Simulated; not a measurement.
# Simulated STM of Cu(110)-(2x1)-Pb, longbridge site, part 2 of 3

Wanted: filled- and empty-state images of Cu(110)-(2x1)-Pb, longbridge site.

Plane-wave DFT, PBE, built-in PAW (the session's first sound run).

So far, work function, upper face (eV): step 2 (relaxation) 3.70.

### 3. Band densities for the images

This step: plane-wave DFT, PBE, built-in PAW; Tersoff-Hamann images.

In the Tersoff-Hamann model the current follows the density of the states between the Fermi level and the bias, at the tip's place. That density is a faint tail, so the mesh is dense, empty bands are added and converged tightly, and narrow windows give the spectrum.

Input file input.yaml:

```yaml
crystal:
  lattice:
    - [3.61, 0.0, 0.0]
    - [0.0, 5.1053109602, 0.0]
    - [0.0, 0.0, 24.2915202365]
  atoms:
    - { symbol: Cu, position: [0.0, 0.0, 0.349916346] }
    - { symbol: Cu, position: [0.0, 0.5, 0.349916346] }
    - { symbol: Cu, position: [0.5, 0.25, 0.4024584565] }
    - { symbol: Cu, position: [0.5, 0.75, 0.4024584565] }
    - { symbol: Cu, position: [0.0, 0.0, 0.4528268102] }
    - { symbol: Cu, position: [0.0, 0.5, 0.4557871993] }
    - { symbol: Cu, position: [0.5, 0.2541268236, 0.5089030041] }
    - { symbol: Cu, position: [0.5, 0.7458731764, 0.5089030041] }
    - { symbol: Cu, position: [0.0, 0.0, 0.5536451925] }
    - { symbol: Cu, position: [0.0, 0.5, 0.5636273668] }
    - { symbol: Pb, position: [0.5, 0.0, 0.6331267544] }
kpoints:
  mp_grid: { grid: [16, 12, 1] }
hamiltonian:
  xc: pbe
scf:
  occupations: { method: fermi_dirac, width: 0.05 }
  convergence: { dr2_threshold: 1.0e-09 }
  n_extra_bands: 23
efield:
  axis: 3
  dipole_correction: true
  ramp_position: 0.97
  ramp_width: 0.06
output:
  band_densities:
    - { e_range: [-0.1, 0] }
    - { e_range: [-0.5, 0] }
    - { e_range: [-1.0, 0] }
    - { e_range: [0, 0.1] }
    - { e_range: [0, 0.5] }
    - { e_range: [0, 1.0] }
    - { e_range: [-2.0, -1.8] }
    - { e_range: [-1.8, -1.6] }
    - { e_range: [-1.6, -1.4] }
    - { e_range: [-1.4, -1.2] }
    - { e_range: [-1.2, -1.0] }
    - { e_range: [-1.0, -0.8] }
    - { e_range: [-0.8, -0.6] }
    - { e_range: [-0.6, -0.4] }
    - { e_range: [-0.4, -0.2] }
    - { e_range: [-0.2, 0.0] }
    - { e_range: [0.0, 0.2] }
    - { e_range: [0.2, 0.4] }
    - { e_range: [0.4, 0.6] }
    - { e_range: [0.6, 0.8] }
    - { e_range: [0.8, 1.0] }
    - { e_range: [1.0, 1.2] }
    - { e_range: [1.2, 1.4] }
    - { e_range: [1.4, 1.6] }
    - { e_range: [1.6, 1.8] }
    - { e_range: [1.8, 2.0] }
  band_residual_tolerance: 0.0001
  dos: { projected: true, e_range: [-5, 4] }
  write_potential: true
  write_density: true
  volumetric_format: npy
```

The run is started by

```
$ dft run input.yaml --threads 4 --pin off --max-ram 6144MiB --backend cpu --events-out ev --progress --plain --runs-dir out
```

Numbers of over 12 decimals in the logs are rounded to 6 here.

The log of the run:

```text
[...]
Crystal: 11 atoms, lattice volume = 447.697 Å³
Basis set: ecut = 420 eV, 8725 PW (Γ)
Bands: 125, of which v1, the nominal top of the filled ones, is band 102 counted from 1 (101 counted from 0)
Symmetry: 4 space group operations
[...]
k-points: 63 of 192
[...]
SCF iter   1: F=—  HF=-78155.026612 eV  |F-HF|=—  |Δ(HF+E_count)|=         —  Δρ=2.30e-3  dr2=9.04e-2  ethr=1.77e-3  p=0.023 e·Å  D=9.34e-3 V/Å  ΔV_dip=-0.23 eV  dr2_dipole=3.49e-2  V_vac-E_F(+/−)=3.95/4.18 eV  ⟨swp⟩=7.9  Hψ=33844  notcnv=0  defer=546
[...]
SCF iter  14: F=-78155.039569 eV  HF=-78155.039569 eV  |F-HF|=1.60e-10  |Δ(HF+E_count)|=   5.18e-9  Δρ=1.76e-7  dr2=1.04e-10  ethr=1.00e-12  p=0.047 e·Å  D=1.90e-2 V/Å  ΔV_dip=-0.46 eV  dr2_dipole=3.97e-14  V_vac-E_F(+/−)=3.72/4.18 eV  ⟨swp⟩=19.1  Hψ=37508  notcnv=0
SCF 1 converged in 14 iterations: F = -78155.039569 eV  dr2 = 1.04e-10
[...]
SCF converged after 14 iterations
Free energy (F): -78155.039569 eV
[...]
Internal energy: -78155.009993 eV  (E = F + TS)
E sigma→0 (E₀):  -78155.024781 eV
Entropy (-TS):   -0.029576 eV (-2.689 meV/atom)
Fermi energy:    2.542434 eV
Dipole field:    D = 0.018960 V/Å  (p = 0.046910 e·Å, saw-weighted, corrected)
Work function:   Φ+ = 3.7212 eV   Φ− = 4.1817 eV
[...]
--- Band table (eV; the first three rows and the last of 63) ---
  k-point 0: bands = [... 98 lower, 1.2643, 2.0190, 2.4595, 2.6509, 2.8147, 3.0857, 3.8852, 4.3247, ... 19 higher]
  k-point 1: bands = [... 98 lower, 1.2685, 1.7091, 2.0776, 2.8071, 2.9087, 3.2845, 3.9879, 4.5904, ... 19 higher]
  k-point 2: bands = [... 98 lower, 1.2418, 1.3806, 1.5654, 2.4855, 2.8957, 3.9543, 4.4394, 4.8176, ... 19 higher]
  k-point 62: bands = [... 98 lower, 1.3968, 1.4392, 1.6373, 2.2334, 2.4669, 2.5660, 2.7286, 3.7970, ... 19 higher]
--- Band densities, each state counted as filled ---
  window                                       electrons  max residual (eV)  cut levels
  e_range: [-0.1, 0]                            0.416667             4.1e-6           0
  e_range: [-0.5, 0]                            1.864583             4.1e-6           0
  e_range: [-1, 0]                              4.031250             4.1e-6           0
  e_range: [0, 0.1]                             0.375000             8.3e-6           0
  e_range: [0, 0.5]                             2.197917             4.9e-5           0
  e_range: [0, 1]                               4.229167             4.9e-5           0
  e_range: [-2, -1.8]                           8.500000             2.2e-6           0
  e_range: [-1.8, -1.6]                         9.885417             2.1e-6           0
  e_range: [-1.6, -1.4]                         6.708333             2.0e-6           0
  e_range: [-1.4, -1.2]                         1.541667             2.5e-6           0
  e_range: [-1.2, -1]                           1.166667             2.5e-6           0
  e_range: [-1, -0.8]                           0.958333             2.5e-6           0
  e_range: [-0.8, -0.6]                         0.833333             1.9e-6           0
  e_range: [-0.6, -0.4]                         0.812500             1.9e-6           0
  e_range: [-0.4, -0.2]                         0.718750             2.3e-6           0
  e_range: [-0.2, 0]                            0.708333             4.1e-6           0
  e_range: [0, 0.2]                             0.687500             2.3e-5           0
  e_range: [0.2, 0.4]                           0.802083             4.9e-5           0
  e_range: [0.4, 0.6]                           1.281250             4.5e-5           0
  e_range: [0.6, 0.8]                           0.708333             3.0e-5           0
  e_range: [0.8, 1]                             0.750000             1.9e-5           0
  e_range: [1, 1.2]                             0.489583             2.7e-5           0
  e_range: [1.2, 1.4]                           0.739583             3.3e-5           0
  e_range: [1.4, 1.6]                           0.833333             3.3e-5           0
  e_range: [1.6, 1.8]                           0.718750             3.4e-5           0
  e_range: [1.8, 2]                             0.791667             2.9e-5           0
```

Elapsed: 3.3 min, on 4 threads of Arm Neoverse V2, shared host; peak memory 3.8 GiB.

In the SCF lines HF is the Harris–Foulkes energy and dr2 the Hartree energy of the density residual, in eV; the loop may stop once dr2 is under the threshold and the program's other checks hold. Hψ counts applications of the Hamiltonian.

This step gave:

* energy at zero smearing: -78155.0248 eV
* work function, upper face: 3.721 eV
* work function, lower face: 4.182 eV
* dipole along the normal: 0.04691 e·Å
* decay constant at -0.1 V: 1.056 Å⁻¹
* decay constant at -0.5 V: 1.106 Å⁻¹
* decay constant at -1 V: 1.133 Å⁻¹
* decay constant at +0.1 V: 1.075 Å⁻¹
* decay constant at +0.5 V: 0.9382 Å⁻¹
* decay constant at +1 V: 0.9572 Å⁻¹
* step between the vacuum levels: -0.4606 eV

Tip height over the top atom over a1 and a2. Constant current at the density 5.024e-06 e/Å^3, sample bias +0.1 V.

Ten even steps from '0' (3.38 Å) to '9' (3.63 Å):
```
0012345678999999876543210
0012345678999999876543210
1112345678899998876543211
1112345667888888766543211
1112334566777777665433211
1112233455666666554332211
0011223344555555443322110
0001122333444444333221100
0000112233444444332211000
0001122333444444333221100
0011223344555555443322110
1112233455666666554332211
1112334566777777665433211
1112345667888888766543211
1112345678899998876543211
0012345678999999876543210
0012345678999999876543210
0001345678999999876543100
```
Columns: a1 from 0 to 0.96; rows upwards: a2 from 0 to 0.944.

Tip height over the top atom over a1 and a2. Constant current at the density 2.319e-04 e/Å^3, sample bias +1 V.

Values in Å, 12 rows by 16 columns, each cell a mean:
```
3.58 3.59 3.61 3.64 3.67 3.70 3.72 3.73 3.73 3.72 3.71 3.69 3.66 3.63 3.60 3.58
3.52 3.53 3.56 3.59 3.62 3.65 3.67 3.68 3.68 3.67 3.66 3.64 3.61 3.58 3.55 3.53
3.41 3.42 3.45 3.48 3.51 3.54 3.56 3.57 3.57 3.57 3.55 3.53 3.50 3.47 3.44 3.42
3.29 3.30 3.33 3.36 3.39 3.42 3.44 3.46 3.46 3.45 3.44 3.41 3.38 3.35 3.32 3.30
3.15 3.16 3.18 3.21 3.25 3.28 3.30 3.32 3.32 3.31 3.29 3.27 3.24 3.20 3.17 3.15
3.08 3.09 3.12 3.15 3.18 3.21 3.24 3.25 3.25 3.25 3.23 3.20 3.17 3.14 3.11 3.09
3.12 3.14 3.16 3.19 3.23 3.26 3.28 3.29 3.30 3.29 3.27 3.25 3.21 3.18 3.15 3.13
3.23 3.24 3.27 3.30 3.33 3.36 3.38 3.40 3.40 3.39 3.38 3.35 3.32 3.29 3.26 3.24
3.38 3.39 3.42 3.45 3.48 3.51 3.53 3.54 3.55 3.54 3.52 3.50 3.47 3.44 3.41 3.39
3.48 3.49 3.52 3.55 3.58 3.61 3.63 3.64 3.64 3.64 3.62 3.60 3.57 3.54 3.51 3.49
3.57 3.58 3.60 3.63 3.66 3.69 3.71 3.72 3.72 3.72 3.70 3.68 3.65 3.62 3.59 3.57
3.59 3.60 3.63 3.65 3.68 3.71 3.73 3.74 3.75 3.74 3.73 3.70 3.67 3.64 3.62 3.60
```
Columns: a1 from 0 to 0.96; rows upwards: a2 from 0 to 0.944.

Tip height over the top atom over a1 and a2. Constant current at the density 8.718e-06 e/Å^3, sample bias -0.1 V.

Values in Å, 12 rows by 16 columns, each cell a mean:
```
3.55 3.55 3.58 3.60 3.63 3.66 3.67 3.69 3.69 3.68 3.67 3.65 3.62 3.59 3.57 3.55
3.51 3.52 3.54 3.56 3.59 3.62 3.64 3.65 3.65 3.64 3.63 3.61 3.58 3.55 3.53 3.51
3.43 3.44 3.46 3.48 3.51 3.53 3.55 3.56 3.57 3.56 3.55 3.53 3.50 3.47 3.45 3.43
3.35 3.36 3.37 3.40 3.42 3.45 3.46 3.48 3.48 3.47 3.46 3.44 3.41 3.39 3.37 3.35
3.25 3.25 3.27 3.29 3.32 3.34 3.36 3.37 3.37 3.36 3.35 3.33 3.31 3.29 3.26 3.25
3.20 3.21 3.23 3.25 3.27 3.29 3.31 3.32 3.32 3.31 3.30 3.28 3.26 3.24 3.22 3.21
3.23 3.24 3.26 3.28 3.30 3.32 3.34 3.35 3.35 3.35 3.33 3.31 3.29 3.27 3.25 3.24
3.31 3.31 3.33 3.35 3.38 3.40 3.42 3.43 3.43 3.43 3.41 3.39 3.37 3.35 3.32 3.31
3.41 3.42 3.44 3.46 3.49 3.51 3.53 3.54 3.55 3.54 3.53 3.50 3.48 3.45 3.43 3.41
3.48 3.49 3.51 3.54 3.56 3.59 3.61 3.62 3.62 3.61 3.60 3.58 3.55 3.53 3.50 3.49
3.54 3.55 3.57 3.59 3.62 3.65 3.67 3.68 3.68 3.68 3.66 3.64 3.61 3.59 3.56 3.54
3.56 3.57 3.59 3.61 3.64 3.67 3.69 3.70 3.70 3.70 3.68 3.66 3.63 3.60 3.58 3.56
```
Columns: a1 from 0 to 0.96; rows upwards: a2 from 0 to 0.944.

Tip height over the top atom over a1 and a2. Constant current at the density 3.579e-05 e/Å^3, sample bias -0.5 V.

Ten even steps from '0' (3.21 Å) to '9' (3.71 Å):
```
6667778899999999998877766
6666777888999999888777666
5556667778888888877766655
4445556667777777766655544
3334444555666666555444433
2222333344444444443333222
1111122223333333322221111
0000011112222222211110000
0000000111111111111000000
0000011112222222211110000
1111122223333333322221111
2222333344444444443333222
3334444555666666555444433
4445556667777777766655544
5556667778888888877766655
6666777888999999888777666
6667778899999999998877766
6667788899999999998887766
```
Columns: a1 from 0 to 0.96; rows upwards: a2 from 0 to 0.944.

Density over a1 and a2. Constant height 3.5 Å over the top atom, sample bias +0.5 V.

Values in units of 1e-4 e/Å³, 12 rows by 16 columns, each cell a mean:
```
1.7 1.7 1.8 1.9 2.0 2.0 2.1 2.2 2.2 2.2 2.1 2.0 1.9 1.8 1.8 1.7
1.5 1.5 1.6 1.7 1.7 1.8 1.9 1.9 1.9 1.9 1.9 1.8 1.7 1.6 1.6 1.5
1.2 1.3 1.3 1.3 1.4 1.5 1.5 1.5 1.6 1.5 1.5 1.4 1.4 1.3 1.3 1.3
1.0 1.0 1.1 1.1 1.1 1.2 1.2 1.2 1.2 1.2 1.2 1.2 1.1 1.1 1.0 1.0
0.8 0.8 0.8 0.9 0.9 0.9 1.0 1.0 1.0 1.0 0.9 0.9 0.9 0.9 0.8 0.8
0.8 0.8 0.8 0.8 0.8 0.8 0.9 0.9 0.9 0.9 0.9 0.8 0.8 0.8 0.8 0.8
0.8 0.8 0.8 0.8 0.9 0.9 0.9 0.9 0.9 0.9 0.9 0.9 0.9 0.8 0.8 0.8
0.9 0.9 1.0 1.0 1.0 1.1 1.1 1.1 1.1 1.1 1.1 1.1 1.0 1.0 1.0 0.9
1.2 1.2 1.2 1.3 1.3 1.4 1.4 1.5 1.5 1.5 1.4 1.4 1.3 1.3 1.2 1.2
1.4 1.4 1.5 1.5 1.6 1.7 1.7 1.8 1.8 1.8 1.7 1.7 1.6 1.5 1.5 1.4
1.7 1.7 1.7 1.8 1.9 2.0 2.1 2.1 2.1 2.1 2.1 2.0 1.9 1.8 1.7 1.7
1.8 1.8 1.8 1.9 2.0 2.1 2.2 2.2 2.3 2.2 2.2 2.1 2.0 1.9 1.8 1.8
```
Columns: a1 from 0 to 0.96; rows upwards: a2 from 0 to 0.944.

Local density of states 4 A over the top atom against energy, zero at the Fermi level; values in e/(Å³ eV):

| energy (eV) | mean over the cell | over Pb (atom 11) | over Cu (atom 9) |
| --- | --- | --- | --- |
| -1.90 | 8.6e-6 | 1.8e-5 | 1.1e-5 |
| -1.70 | 4.7e-6 | 1.0e-5 | 5.5e-6 |
| -1.50 | 4.5e-6 | 7.8e-6 | 5.2e-6 |
| -1.30 | 2.1e-5 | 3.4e-5 | 2.7e-5 |
| -1.10 | 2.5e-5 | 4.8e-5 | 3.4e-5 |
| -0.90 | 3.1e-5 | 5.9e-5 | 3.9e-5 |
| -0.70 | 2.4e-5 | 4.2e-5 | 3.1e-5 |
| -0.50 | 3.1e-5 | 4.7e-5 | 3.4e-5 |
| -0.30 | 1.8e-5 | 2.7e-5 | 2.0e-5 |
| -0.10 | 2.3e-5 | 3.1e-5 | 2.5e-5 |
| -0.05 | 3.0e-5 | 4.4e-5 | 3.4e-5 |
| 0.05 | 1.7e-5 | 2.1e-5 | 1.4e-5 |
| 0.10 | 1.6e-5 | 1.8e-5 | 1.2e-5 |
| 0.30 | 1.5e-4 | 2.1e-4 | 1.8e-4 |
| 0.50 | 1.7e-4 | 2.6e-4 | 2.1e-4 |
| 0.70 | 7.8e-5 | 1.3e-4 | 9.4e-5 |
| 0.90 | 4.3e-5 | 5.6e-5 | 3.8e-5 |
| 1.10 | 9.2e-5 | 1.4e-4 | 1.2e-4 |
| 1.30 | 1.7e-4 | 2.8e-4 | 2.4e-4 |
| 1.50 | 1.9e-4 | 2.0e-4 | 1.9e-4 |
| 1.70 | 2.8e-4 | 3.5e-4 | 3.1e-4 |
| 1.90 | 1.9e-4 | 2.2e-4 | 1.8e-4 |

States from -0.5 to 0 eV. Table of planar mean of the window's density by height over the top atom:

| height over the top atom (Å) | planar mean of the window's density (e/Å³) |
| --- | --- |
| 1.50 | 0.00230 |
| 1.75 | 0.00144 |
| 2.00 | 8.8e-4 |
| 2.25 | 5.2e-4 |
| 2.50 | 3.1e-4 |
| 2.75 | 1.8e-4 |
| 3.00 | 1.1e-4 |
| 3.25 | 6.2e-5 |
| 3.50 | 3.6e-5 |
| 3.75 | 2.1e-5 |
| 4.00 | 1.2e-5 |
| 4.25 | 6.8e-6 |
| 4.50 | 3.9e-6 |
| 4.75 | 2.2e-6 |
| 5.00 | 1.3e-6 |
| 5.25 | 7.3e-7 |
| 5.50 | 4.2e-7 |
| 5.75 | 2.4e-7 |
| 6.00 | 1.4e-7 |
| 6.25 | 7.8e-8 |
| 6.50 | 4.5e-8 |
| 6.75 | 2.6e-8 |
| 7.00 | 1.5e-8 |

Projected DOS per atom over height of the atomic layer and energy from the Fermi level. Layers: Cu2 Cu2 Cu2 Cu2 Cu2 Pb from below.

Values in states/eV, 22 rows by 6 columns, each cell a mean:
```
0.06 0.05 0.06 0.11 0.16 0.60
0.07 0.07 0.08 0.12 0.20 0.63
0.14 0.13 0.12 0.12 0.18 0.60
0.10 0.11 0.13 0.12 0.15 0.60
0.18 0.15 0.14 0.17 0.19 0.73
0.23 0.15 0.15 0.15 0.17 0.72
0.23 0.15 0.15 0.16 0.17 0.80
0.21 0.18 0.13 0.14 0.15 0.74
0.36 0.30 0.20 0.26 0.20 1.26
0.21 0.22 0.19 0.17 0.17 0.71
0.29 0.27 0.28 0.25 0.21 0.83
0.37 0.29 0.34 0.33 0.27 0.85
0.74 0.38 0.59 0.41 0.52 0.90
6.24 3.56 3.15 2.57 2.36 0.31
5.24 3.27 3.36 3.80 4.88 0.50
4.09 2.79 2.98 3.26 3.52 0.61
3.61 3.83 4.27 4.02 3.96 0.58
2.35 3.24 2.41 2.77 2.64 0.31
1.30 2.95 1.95 2.40 3.30 0.34
0.77 2.40 2.44 2.62 2.06 0.31
0.65 1.30 2.00 1.52 0.87 0.22
0.26 0.66 1.02 0.85 0.55 0.12
```
Columns: height of the atomic layer (Å) from 8.5 to 15.4 (not evenly spaced); rows upwards: energy from the Fermi level (eV) from -4.97 to 3.92.

Band density in the cb plane at fractional x = 0.500, with atoms of Cu and Pb within 0.2 Å of it.

Ten steps, logarithmic in the rise over the least value, from '0' (0.00 × 1e-2 Å⁻³) to '9' (3.70 × 1e-2 Å⁻³), each cell a mean:
```
00123344444332333344444355343210000000000000
00122344454332344434444333343210000000000000
00122334687332368733444444432110000000000000
00122333797223379833334444332100000000000000
00122333575333357643333333221100000000000000
00122333443333344332222222211000000000000000
00122333333333444332222221110000000000000000
00122333333333444332222222111000000000000000
00122333454333345432222332211000000000000000
00122333697333379743333333321100000000000000
00122333797223379833344444432110000000000000
00122344575332356633444433443210000000000000
00123344444332333334444344343210000000000000
00123344443332333444443455333210000000000000
```
Columns run along c (16.0 Å, from fractional 0.27 to 0.93 of the cell), rows up along b (5.1 Å). Atoms in or near the plane, at fractional coordinates: Cu at (0.40, 0.25), Cu at (0.40, 0.75), Cu at (0.51, 0.25), Cu at (0.51, 0.75), Pb at (0.63, 0.00).

Band density in the cb plane at fractional x = 0.500, with atoms of Cu and Pb within 0.2 Å of it.

Ten steps, logarithmic in the rise over the least value, from '0' (0.00 Å⁻³) to '9' (0.24 Å⁻³), each cell a mean:
```
00112233332222222223332344233210000000000000
00112233454222235423333222333210000000000000
00112233687222269732333333332100000000000000
00012232797222379832333333321100000000000000
00012222575223357632222332211000000000000000
00012222333222333322222222110000000000000000
00011222222222332222222211110000000000000000
00012222222222333222222221110000000000000000
00012222454223345432222222211000000000000000
00012222687222369732233333221100000000000000
00112233797222279832333344332100000000000000
00112233575222257523333333332110000000000000
00112233333222223323333243333210000000000000
00112233322222222223332354233210000000000000
```
Columns run along c (16.0 Å, from fractional 0.27 to 0.93 of the cell), rows up along b (5.1 Å). Atoms in or near the plane, at fractional coordinates: Cu at (0.40, 0.25), Cu at (0.40, 0.75), Cu at (0.51, 0.25), Cu at (0.51, 0.75), Pb at (0.63, 0.00).

Band density in the cb plane at fractional x = 0.500, with atoms of Cu and Pb within 0.2 Å of it.

Ten steps, logarithmic in the rise over the least value, from '0' (0.00 Å⁻³) to '9' (0.57 Å⁻³), each cell a mean:
```
00111222222222222223332244343210000000000000
00011222454222245422333222333210000000000000
00011222687222269722333333332100000000000000
00011222797222379832223333321100000000000000
00011222575222357632222222211000000000000000
00011222333222233322222211110000000000000000
00011222222222222222221111100000000000000000
00011222222222222222222111110000000000000000
00011222454222345422222222111000000000000000
00011222687222369732222222221000000000000000
00011222797222279832233333322100000000000000
00011222575222257522333223332110000000000000
00011222333222223323332233343210000000000000
00111222222211222223332344343210000000000000
```
Columns run along c (16.0 Å, from fractional 0.27 to 0.93 of the cell), rows up along b (5.1 Å). Atoms in or near the plane, at fractional coordinates: Cu at (0.40, 0.25), Cu at (0.40, 0.75), Cu at (0.51, 0.25), Cu at (0.51, 0.75), Pb at (0.63, 0.00).

By hand: a state at energy E under a flat barrier decays with κ = 0.512 √(barrier in eV) Å⁻¹. For the window at +0.1 V the mean barrier is 3.72 − (+0.05) = 3.67 eV, so κ = 0.98 Å⁻¹ for states at the zone centre; the fit gives 1.08 Å⁻¹. It is larger, as for states with momentum along the surface, which decay faster.

Over the biases and setpoints the corrugation runs from 0.26 to 0.68 Å.

(Continued in part 3 of 3.)

[Logs are printed without paths, hosts, clocks, repeated set-up lines and the standing remarks that a program may print on its own settings, such as how far it seeks lower states.]

[Hosts, paths, dates, database ids (printed as entryN), source tags and the programs' standing remarks are cut or masked in the printed files.]
